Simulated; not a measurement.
## 1T-SnSe2 bilayer, AA: gap against applied field, fitted and tested on a withheld row

System: 1T-SnSe2 bilayer, AA, 4 Se and 2 Sn in the cell. Cell as run: a = 3.835, b = 3.835, c = 27.184 Å, angles 90.0, 90.0, 120.0°, 6 atoms. From the study “1T-SnSe2 bilayer (AA) in a perpendicular field”.

Method: plane-wave DFT, PBE-D3(BJ), built-in PAW; response to a field along the normal, atoms held. The program's warnings: xc potential rough in thin density. Semilocal functionals give gaps that are too small, and excitons are not included. Spin-orbit coupling is left out, which matters for the bands of elements this heavy.

The smaller of the gaps on the path and on the k-mesh, counted as 0 under 0.03 eV.

The table, with one value held back:

```csv
applied field (V/Å),gap (eV)
-0.4,0.5877
-0.3,0.6146
-0.2,0.6361
-0.1,0.6496
-0.05,0.6531
0,0.6543
0.05,0.6531
0.1,0.6496
0.2,?
0.3,0.6146
0.4,0.5877
```

Choose a law, fit it, and give the withheld gap (applied field = 0.2 V/Å).

**Law.** A field shifts band edges to first order where they sit on different layers and to second order through mixing, so the gap is fitted as a parabola in the field. In symbols, E_g = c0 + c1 F + c2 F², with gap in eV.

**Fit.** Least squares on 10 rows gives c0 = 0.653652, c1 = 2.9727e-4 and c2 = -0.417809.

```csv
applied field (V/Å),computed,fit,computed − fit
-0.4,0.5877,0.58668,0.00102
-0.3,0.6146,0.61596,-0.00136
-0.2,0.6361,0.63688,-0.00078
-0.1,0.6496,0.64944,0.00016
-0.05,0.6531,0.65259,0.00051
0,0.6543,0.65365,0.00065
0.05,0.6531,0.65262,0.00048
0.1,0.6496,0.64950,0.00010
0.3,0.6146,0.61614,-0.00154
0.4,0.5877,0.58692,0.00078
```

The linear term is 3.0e-4 eV per V/Å and the quadratic one -0.418 eV per (V/Å)².

**Prediction.** At applied field = 0.2 V/Å the law predicts 0.63700 eV. The computed value is 0.6361 eV, 0.00090 below the prediction (0.1 % of it). The row lies between fitted rows, so this is an interpolation. The miss is about equal to the rms residual of the fit, 0.00086.

Measured cost of this study's runs, whether or not they are used above (PBE-D3(BJ), SnSe2, 6 atoms, k-mesh 12×12×1, cutoff 420 eV), all on 4 threads of Arm Neoverse V2, shared host:

| run | runs | wall time |
| --- | --- | --- |
| SCF, bands and DOS | 1 | 22 s |
| SCF and bands | 10 | 23 s each |

[Logs are printed without paths, hosts, clocks, repeated set-up lines and the standing remarks that a program may print on its own settings, such as how far it seeks lower states.]

[Hosts, paths, dates, database ids (printed as entryN), source tags and the programs' standing remarks are cut or masked in the printed files.]

[Maps of the electrostatic potential energy from the program leave out the sawtooth potential of an applied field or a dipole correction, so their vacuum need not be flat; planar profiles and work functions include it.]
